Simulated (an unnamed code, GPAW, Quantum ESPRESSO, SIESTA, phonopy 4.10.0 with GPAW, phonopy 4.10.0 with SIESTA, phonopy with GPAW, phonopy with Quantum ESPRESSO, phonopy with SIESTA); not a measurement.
# SrBe3 (Pm-3m): zone-centre modes from displaced atoms, part 2 of 2

Is this structure of SrBe3 (Pm-3m) stable at the zone centre, and do the programs agree?

Quantum ESPRESSO 7.5; DFT PBE, plane waves, GBRV ultrasoft pseudopotentials (first level; the others are named where they enter).

So far, highest optical zone-centre mode (no LO-TO term) (cm⁻¹): step 5 (force constants by phonopy, Quantum ESPRESSO PBE (own cell)) 321.

The structure was built from a prototype and need not be the compound's stable phase.

## Step 8: From forces to phonons, GPAW PBE (own cell)

Level of this step: DFT PBE, scalar-relativistic, plane waves, GPAW PAW setups (phonopy 4.10.0 with GPAW).

File phonons.py:

```python
import numpy as np
import phonopy

ph = phonopy.load('phonopy_disp.yaml', produce_fc=False, is_nac=False)
f = np.load('forces.npy')
ph.forces = f - f.mean(axis=1, keepdims=True)
ph.produce_force_constants()
ph.symmetrize_force_constants()
ph.run_qpoints([[0, 0, 0]])
print('THz', np.round(ph.qpoints.frequencies[0], 3))
ph.set_irreps([0, 0, 0], degeneracy_tolerance=0.05)
ph.show_irreps()
```

Run with:

```
python phonons.py
```

Output:

```text
THz [-9.321 -9.321 -9.321 -0.     0.     0.     8.647  8.647  8.647  9.617
  9.617  9.617]

-------------------------------
  Irreducible representations
-------------------------------
q-point: [0. 0. 0.]
Point group: m-3m
Point group at q-point: m-3m

Original rotation matrices:

     1         2         3         4         5         6
 --------  --------  --------  --------  --------  --------
  1  0  0  -1  0  0   0 -1  0   0  1  0  -1  0  0   1  0  0
  0  1  0   0 -1  0   1  0  0  -1  0  0   0 -1  0   0  1  0
  0  0  1   0  0 -1   0  0  1   0  0 -1   0  0  1   0  0 -1

     7         8         9        10        11        12
 --------  --------  --------  --------  --------  --------
  0  1  0   0 -1  0   1  0  0  -1  0  0   0 -1  0   0  1  0
 -1  0  0   1  0  0   0 -1  0   0  1  0  -1  0  0   1  0  0
  0  0  1   0  0 -1   0  0 -1   0  0  1   0  0 -1   0  0  1

    13        14        15        16        17        18
 --------  --------  --------  --------  --------  --------
 -1  0  0   1  0  0   0  1  0   0 -1  0   0  0  1   0  0 -1
  0  1  0   0 -1  0   1  0  0  -1  0  0   1  0  0  -1  0  0
  0  0 -1   0  0  1   0  0 -1   0  0  1   0  1  0   0 -1  0

    19        20        21        22        23        24
 --------  --------  --------  --------  --------  --------
  0  0  1   0  0 -1   0  0  1   0  0 -1   0  0  1   0  0 -1
  0 -1  0   0  1  0  -1  0  0   1  0  0   0  1  0   0 -1  0
  1  0  0  -1  0  0   0 -1  0   0  1  0  -1  0  0   1  0  0

    25        26        27        28        29        30
 --------  --------  --------  --------  --------  --------
  0  0 -1   0  0  1   0  0 -1   0  0  1   0  0 -1   0  0  1
  1  0  0  -1  0  0   0 -1  0   0  1  0  -1  0  0   1  0  0
  0 -1  0   0  1  0  -1  0  0   1  0  0   0  1  0   0 -1  0

    31        32        33        34        35        36
 --------  --------  --------  --------  --------  --------
  0  0 -1   0  0  1   0  1  0   0 -1  0   1  0  0  -1  0  0
[...]
37        38        39        40        41        42
 --------  --------  --------  --------  --------  --------
[...]
43        44        45        46        47        48
 --------  --------  --------  --------  --------  --------
[...]
Transformation matrix:

 1.000  0.000  0.000
 0.000  1.000  0.000
 0.000  0.000  1.000

Rotation matrices after transformation matrix:

     E         i        C4        S4       C4^2       sgh
 --------  --------  --------  --------  --------  --------
[...]
C4        S4       C4^2       sgh       C2        sgd
 --------  --------  --------  --------  --------  --------
[...]
C4^2       sgh       C2        sgd       C3        S6
 --------  --------  --------  --------  --------  --------
[...]
C2        sgd       C3        S6        C4        S4
 --------  --------  --------  --------  --------  --------
[...]
C3        S6        C2        sgd       C3        S6
 --------  --------  --------  --------  --------  --------
[...]
C4        S4        C3        S6        C4        S4
 --------  --------  --------  --------  --------  --------
[...]
0  1  0   0 -1  0   0  0  1   0  0 -1   0  0  1   0  0 -1
  1  0  0  -1  0  0   1  0  0  -1  0  0   0 -1  0   0  1  0

    C3        S6        C2        sgd       C3        S6
 --------  --------  --------  --------  --------  --------
  0 -1  0   0  1  0  -1  0  0   1  0  0   0 -1  0   0  1  0
  0  0  1   0  0 -1   0  0  1   0  0 -1   0  0 -1   0  0  1
 -1  0  0   1  0  0   0  1  0   0 -1  0   1  0  0  -1  0  0

    C2        sgd       C3        S6        C4        S4
 --------  --------  --------  --------  --------  --------
 -1  0  0   1  0  0   0  1  0   0 -1  0   1  0  0  -1  0  0
  0  0 -1   0  0  1   0  0 -1   0  0  1   0  0 -1   0  0  1
  0 -1  0   0  1  0  -1  0  0   1  0  0   0  1  0   0 -1  0

Character table:

  1 (  -9.321): T1u
    ( 3,   0.0) ( 3, 180.0) ( 1,   0.0) ( 1, 180.0) ( 1, 180.0) ( 1,   0.0)
    ( 1,   0.0) ( 1, 180.0) ( 1, 180.0) ( 1,   0.0) ( 1, 180.0) ( 1,   0.0)
    ( 1, 180.0) ( 1,   0.0) ( 1, 180.0) ( 1,   0.0) ( 0,   0.0) ( 0,   0.0)
    ( 1, 180.0) ( 1,   0.0) ( 0,   0.0) ( 0,   0.0) ( 1,   0.0) ( 1, 180.0)
    ( 0,   0.0) ( 0,   0.0) ( 1, 180.0) ( 1,   0.0) ( 0,   0.0) ( 0,   0.0)
    ( 1,   0.0) ( 1, 180.0) ( 0,   0.0) ( 0,   0.0) ( 1,   0.0) ( 1, 180.0)
    ( 0,   0.0) ( 0,   0.0) ( 1, 180.0) ( 1,   0.0) ( 0,   0.0) ( 0,   0.0)
    ( 1, 180.0) ( 1,   0.0) ( 0,   0.0) ( 0,   0.0) ( 1,   0.0) ( 1, 180.0)

  4 (  -0.000): T1u
    ( 3,   0.0) ( 3, 180.0) ( 1,   0.0) ( 1, 180.0) ( 1, 180.0) ( 1,   0.0)
    ( 1,   0.0) ( 1, 180.0) ( 1, 180.0) ( 1,   0.0) ( 1, 180.0) ( 1,   0.0)
    ( 1, 180.0) ( 1,   0.0) ( 1, 180.0) ( 1,   0.0) ( 0,   0.0) ( 0,   0.0)
    ( 1, 180.0) ( 1,   0.0) ( 0,   0.0) ( 0,   0.0) ( 1,   0.0) ( 1, 180.0)
    ( 0,   0.0) ( 0,   0.0) ( 1, 180.0) ( 1,   0.0) ( 0,   0.0) ( 0,   0.0)
    ( 1,   0.0) ( 1, 180.0) ( 0,   0.0) ( 0,   0.0) ( 1,   0.0) ( 1, 180.0)
    ( 0,   0.0) ( 0,   0.0) ( 1, 180.0) ( 1,   0.0) ( 0,   0.0) ( 0,   0.0)
    ( 1, 180.0) ( 1,   0.0) ( 0,   0.0) ( 0,   0.0) ( 1,   0.0) ( 1, 180.0)

  7 (   8.647): T2u
[...]
10 (   9.617): T1u
    ( 3,   0.0) ( 3, 180.0) ( 1,   0.0) ( 1, 180.0) ( 1, 180.0) ( 1,   0.0)
    ( 1,   0.0) ( 1, 180.0) ( 1, 180.0) ( 1,   0.0) ( 1, 180.0) ( 1,   0.0)
    ( 1, 180.0) ( 1,   0.0) ( 1, 180.0) ( 1,   0.0) ( 0,   0.0) ( 0,   0.0)
    ( 1, 180.0) ( 1,   0.0) ( 0,   0.0) ( 0,   0.0) ( 1,   0.0) ( 1, 180.0)
    ( 0,   0.0) ( 0,   0.0) ( 1, 180.0) ( 1,   0.0) ( 0,   0.0) ( 0,   0.0)
    ( 1,   0.0) ( 1, 180.0) ( 0,   0.0) ( 0,   0.0) ( 1,   0.0) ( 1, 180.0)
    ( 0,   0.0) ( 0,   0.0) ( 1, 180.0) ( 1,   0.0) ( 0,   0.0) ( 0,   0.0)
    ( 1, 180.0) ( 1,   0.0) ( 0,   0.0) ( 0,   0.0) ( 1,   0.0) ( 1, 180.0)
```

Worked out from the results:

```
highest optical zone-centre mode (no LO-TO term) : 320.8 cm⁻¹
lowest optical zone-centre mode                  : -310.9 cm⁻¹
```

No LO-TO term; unit eigenvectors of the mass-weighted matrix. The modes at Γ (shares of kinetic energy by element, %) (negative means imaginary):

```csv
mode,frequency (cm⁻¹),symmetry,Sr %,Be %
1,-310.9,T1u,2,98
2,-310.9,T1u,2,98
3,-310.9,T1u,2,98
4,0.0,T1u,76,24
5,0.0,T1u,76,24
6,0.0,T1u,76,24
7,288.4,T2u,0,100
8,288.4,T2u,0,100
9,288.4,T2u,0,100
10,320.8,T1u,22,78
11,320.8,T1u,22,78
12,320.8,T1u,22,78
```

The highest optical mode goes from 320.6 cm⁻¹ in the first level to 320.8 cm⁻¹, in a cell 0.6 % larger.

## Step 9: Side by side: Quantum ESPRESSO PBE GBRV ultrasoft 45 (own cell) and GPAW PBE 650 (own cell)

Both runs label their modes, so like is set beside like.

Worked out from the results:

- root-mean-square difference: 1.98 cm⁻¹
- largest difference: 3.25 cm⁻¹

Optical modes, paired by symmetry label. Frequencies side by side, by row:

```csv
q (reciprocal lattice),mode,Quantum ESPRESSO PBE GBRV ultrasoft 45 (own cell) (cm⁻¹),GPAW PBE 650 (own cell) (cm⁻¹)
0 0 0,1,-309.8,-310.9
0 0 0,2,-309.8,-310.9
0 0 0,3,-309.8,-310.9
0 0 0,7,285.2,288.4
0 0 0,8,285.2,288.4
0 0 0,9,285.2,288.4
0 0 0,10,320.6,320.8
0 0 0,11,320.6,320.8
0 0 0,12,320.6,320.8
```

The largest difference on the solved modes is 3.2 cm⁻¹, 1.0 % of the first level's highest frequency, on a mode that goes from 285 to 288 cm⁻¹.

## Step 10: Displaced cells, SIESTA PBE DZP

Strictly confined atomic orbitals (DZP) keep the basis small; forces then carry an error of the basis and a ripple from the real-space grid.

This step: DFT PBE, numerical atomic orbitals (DZP), PseudoDojo norm-conserving pseudopotentials converted to PSML (SIESTA 5.4.2).

File forces.py:

```python
import os
import numpy as np
from ase.io import read, write
from ase.units import Rydberg
from ase.calculators.siesta import Siesta
from ase.calculators.siesta.parameters import Species
from glob import glob

def calculator(label):
    return Siesta(label='siesta', directory=label, command='mpirun -n 4 siesta < PREFIX.fdf > PREFIX.out', xc='PBE', basis_set='DZP',
                  energy_shift=0.01 * Rydberg, mesh_cutoff=800 * Rydberg, spin='non-polarized', pseudo_path=os.path.abspath('pseudo'), symlink_pseudos=True,
                  species=[Species(symbol=e, basis_set='DZP', pseudopotential=e + '.psml') for e in ['Sr', 'Be']],
                  fdf_arguments={'kgrid.MonkhorstPack': ['10 0 0 0.0', '0 10 0 0.0', '0 0 10 0.0'], 'SCF.DM.Tolerance': 1e-6, 'MaxSCFIterations': 200, 'SCF.MustConverge': True,
                                 'ElectronicTemperature': '0.1 eV', 'SCF.Mixer.Weight': 0.2, 'SCF.Mixer.History': 8, 'Diag.ParallelOverK': True, 'PAO.Polarization.NonPerturbative': True,
                                 'Grid.CellSampling': ['0.5 0.5 0.0', '0.5 0.0 0.5', '0.0 0.5 0.5']})

forces = []
for name in sorted(glob('POSCAR-*')):
    atoms = read(name, format='vasp')
    atoms.calc = calculator(name.replace('POSCAR', 'disp'))
    forces.append(atoms.get_forces())
    print(name, 'energy', round(atoms.get_potential_energy(), 6), 'eV  largest force', round(float(abs(forces[-1]).max()), 5), 'eV/A', flush=True)
np.save('forces.npy', np.array(forces))
```

File POSCAR:

```
Sr Be
 1.0000000000000000
     4.2282153000000013    0.0000000000000000    0.0000000000000000
     0.0000000000000000    4.2282153000000013    0.0000000000000000
     0.0000000000000000    0.0000000000000000    4.2282153000000013
 Sr  Be 
   1   3
Direct
  0.0000000000000000  0.0000000000000000  0.0000000000000000
  0.0000000000000000  0.5000000000000000  0.5000000000000000
  0.5000000000000000  0.0000000000000000  0.5000000000000000
  0.5000000000000000  0.5000000000000000  0.0000000000000000
```

File displace.py:

```python
import phonopy
from phonopy.interface.calculator import read_crystal_structure, write_supercells_with_displacements

cell, info = read_crystal_structure('POSCAR', interface_mode='vasp')
ph = phonopy.Phonopy(cell, supercell_matrix=[1, 1, 1], primitive_matrix='P')
ph.generate_displacements(distance=0.02)
write_supercells_with_displacements('vasp', ph.supercell, ph.supercells_with_displacements)
ph.save('phonopy_disp.yaml')
print(len(ph.supercells_with_displacements), 'displaced supercells of', len(ph.supercell), 'atoms')
```

Run with:

```
python displace.py
python forces.py
```

Output:

```text
POSCAR-001 energy -2060.738308 eV  largest force 0.17108 eV/A
POSCAR-002 energy -2060.739704 eV  largest force 0.06479 eV/A
```

Hardware: 4 MPI ranks of Arm Neoverse N1, shared host.

Worked out from the results:

| Quantity | Value |
| --- | --- |
| net force left over, by displaced cell | 1.00e-4, 2.00e-5 eV/Å |

The largest force components lie between 0.065 and 0.17 eV/Å.

## Step 11: From forces to phonons, SIESTA PBE DZP

phonons.py is that of step 8.

Run with:

```
python phonons.py
```

Output:

```text
THz [-12.346 -12.346 -12.346  -0.      0.      0.      8.997   8.997   8.997
  10.766  10.766  10.766]

-------------------------------
  Irreducible representations
-------------------------------
q-point: [0. 0. 0.]
Point group: m-3m
Point group at q-point: m-3m

Original rotation matrices:

     1         2         3         4         5         6
 --------  --------  --------  --------  --------  --------
  1  0  0  -1  0  0   0 -1  0   0  1  0  -1  0  0   1  0  0
  0  1  0   0 -1  0   1  0  0  -1  0  0   0 -1  0   0  1  0
  0  0  1   0  0 -1   0  0  1   0  0 -1   0  0  1   0  0 -1

     7         8         9        10        11        12
 --------  --------  --------  --------  --------  --------
[...]
13        14        15        16        17        18
 --------  --------  --------  --------  --------  --------
[...]
37        38        39        40        41        42
[...]
43        44        45        46        47        48
[...]
Transformation matrix:

 1.000  0.000  0.000
 0.000  1.000  0.000
[...]
C4^2       sgh       C2        sgd       C3        S6
[...]
C2        sgd       C3        S6        C4        S4
[...]
C3        S6        C2        sgd       C3        S6
[...]
C4        S4        C3        S6        C4        S4
[...]
C3        S6        C2        sgd       C3        S6
 --------  --------  --------  --------  --------  --------
[...]
C2        sgd       C3        S6        C4        S4
 --------  --------  --------  --------  --------  --------
[...]
0  0 -1   0  0  1   0  0 -1   0  0  1   0  0 -1   0  0  1
  0 -1  0   0  1  0  -1  0  0   1  0  0   0  1  0   0 -1  0

Character table:

  1 ( -12.346): T1u
    ( 3,   0.0) ( 3, 180.0) ( 1,   0.0) ( 1, 180.0) ( 1, 180.0) ( 1,   0.0)
    ( 1,   0.0) ( 1, 180.0) ( 1, 180.0) ( 1,   0.0) ( 1, 180.0) ( 1,   0.0)
    ( 1, 180.0) ( 1,   0.0) ( 1, 180.0) ( 1,   0.0) ( 0,   0.0) ( 0,   0.0)
[...]
4 (   0.000): T1u
[...]
7 (   8.997): T2u
[...]
10 (  10.766): T1u
[...]
( 0,   0.0) ( 0,   0.0) ( 1, 180.0) ( 1,   0.0) ( 0,   0.0) ( 0,   0.0)
    ( 1, 180.0) ( 1,   0.0) ( 0,   0.0) ( 0,   0.0) ( 1,   0.0) ( 1, 180.0)
```

Worked out from the results:

| Item | Value |
| --- | --- |
| highest optical zone-centre mode (no LO-TO term) | 359.1 cm⁻¹ |
| lowest optical zone-centre mode | -411.8 cm⁻¹ |

No LO-TO term; unit eigenvectors of the mass-weighted matrix. Modes at Γ, with each element's share of the kinetic energy (negative means imaginary):

```csv
mode,frequency (cm⁻¹),symmetry,Sr %,Be %
1,-411.8,T1u,2,98
2,-411.8,T1u,2,98
3,-411.8,T1u,2,98
4,0.0,T1u,76,24
5,0.0,T1u,76,24
6,0.0,T1u,76,24
7,300.1,T2u,0,100
8,300.1,T2u,0,100
9,300.1,T2u,0,100
10,359.1,T1u,22,78
11,359.1,T1u,22,78
12,359.1,T1u,22,78
```

Displacements in mode 2 (-411.8 cm⁻¹), the largest set to 1:
```
Sr1  0.00  0.01 -0.05
Be2  0.00  0.07 -0.26
Be3  0.00 -0.26 -0.26
Be4  0.00  0.07  1.00
```

Displacements in mode 12 (359.1 cm⁻¹), the largest set to 1:
```
Sr1  0.00 -0.02 -0.25
Be2  0.00  0.07  1.00
Be3  0.00  0.03  1.00
Be4  0.00  0.07  0.41
```

The highest optical mode goes from 321 cm⁻¹ in the first level to 359 cm⁻¹ in the same cell.

## Step 12: Side by side: Quantum ESPRESSO PBE GBRV ultrasoft 45 (own cell) and SIESTA PBE DZP

Numbers from this step:

* root-mean-square difference: 63.53 cm⁻¹
* largest difference: 102.0 cm⁻¹

Optical modes, paired by symmetry label. Frequencies side by side, by row:

```csv
q (reciprocal lattice),mode,Quantum ESPRESSO PBE GBRV ultrasoft 45 (own cell) (cm⁻¹),SIESTA PBE DZP (cm⁻¹)
0 0 0,1,-309.8,-411.8
0 0 0,2,-309.8,-411.8
0 0 0,3,-309.8,-411.8
0 0 0,7,285.2,300.1
0 0 0,8,285.2,300.1
0 0 0,9,285.2,300.1
0 0 0,10,320.6,359.1
0 0 0,11,320.6,359.1
0 0 0,12,320.6,359.1
```

The largest difference on the solved modes is 102.0 cm⁻¹, 32 % of the first level's highest frequency, on a mode that goes from 310i to 412i cm⁻¹.

## Step 13: All levels side by side

Results are set side by side.

Optical modes at the zone centre, no LO-TO term. Levels:

```csv
level,volume (Å³/atom),highest (cm⁻¹),median (cm⁻¹),lowest optical (cm⁻¹),imaginary modes
Quantum ESPRESSO PBE GBRV ultrasoft 45 (own cell),18.9,320.6,285.2,-309.8,3
GPAW PBE 650 (own cell),19.02,320.8,288.4,-310.9,3
SIESTA PBE DZP,18.9,359.1,300.1,-411.8,3
```

The highest mode spans 320.6 to 359.1 cm⁻¹ over the rows.

## Step 14: Summary of results

| Property | Result |
| --- | --- |
| space group after relaxation | Pm-3m |
| highest and lowest optical mode, Quantum ESPRESSO PBE GBRV ultrasoft 45 (own cell) | 321 and -310 cm⁻¹ |
| highest and lowest optical mode, GPAW PBE 650 (own cell) | 321 and -311 cm⁻¹ |
| highest and lowest optical mode, SIESTA PBE DZP | 359 and -412 cm⁻¹ |
| highest optical zone-centre mode (no LO-TO term) (first level) | 320.6 cm⁻¹ |

**Reading.** With Quantum ESPRESSO PBE the optical modes of SrBe3 at the zone centre run from 310i to 321 cm⁻¹, so the structure is a saddle point at this level. In the first level's cell, SIESTA PBE DZP misses Quantum ESPRESSO PBE GBRV ultrasoft 45 by 20 % of its highest frequency (root mean square). Each in its own relaxed cell, GPAW PBE 650 misses Quantum ESPRESSO PBE GBRV ultrasoft 45 by 0.62 % of its highest frequency (root mean square). GPAW PBE 650 (own cell) and SIESTA PBE DZP stand 20 % apart by the same measure. Imaginary modes count as negative numbers here; near zero a small change of the force constants moves a frequency far, so these shares overstate differences in soft modes and another measure could rank the levels otherwise. Every level has imaginary modes at the zone centre, so this structure is a saddle point. These are harmonic frequencies at zero temperature: anharmonic shifts and linewidths and thermal expansion are left out. In a metal the frequencies hang on the k mesh and the smearing, most of all near Kohn anomalies. The structure is a hypothetical one, built on a prototype. The electrons are smeared by 0.1 eV in the forces, which acts like an electron temperature; in a metal or semimetal, modes can move by several per cent with it and with the k mesh.

[Host names and launcher messages were left out of these logs when they were recorded.]

[Logs are printed without paths, hosts, clocks, repeated set-up lines and the standing remarks that a program may print on its own settings, such as how far it seeks lower states.]

[Hosts, paths, dates, database ids (printed as entryN), source tags and the programs' standing remarks are cut or masked in the printed files.]
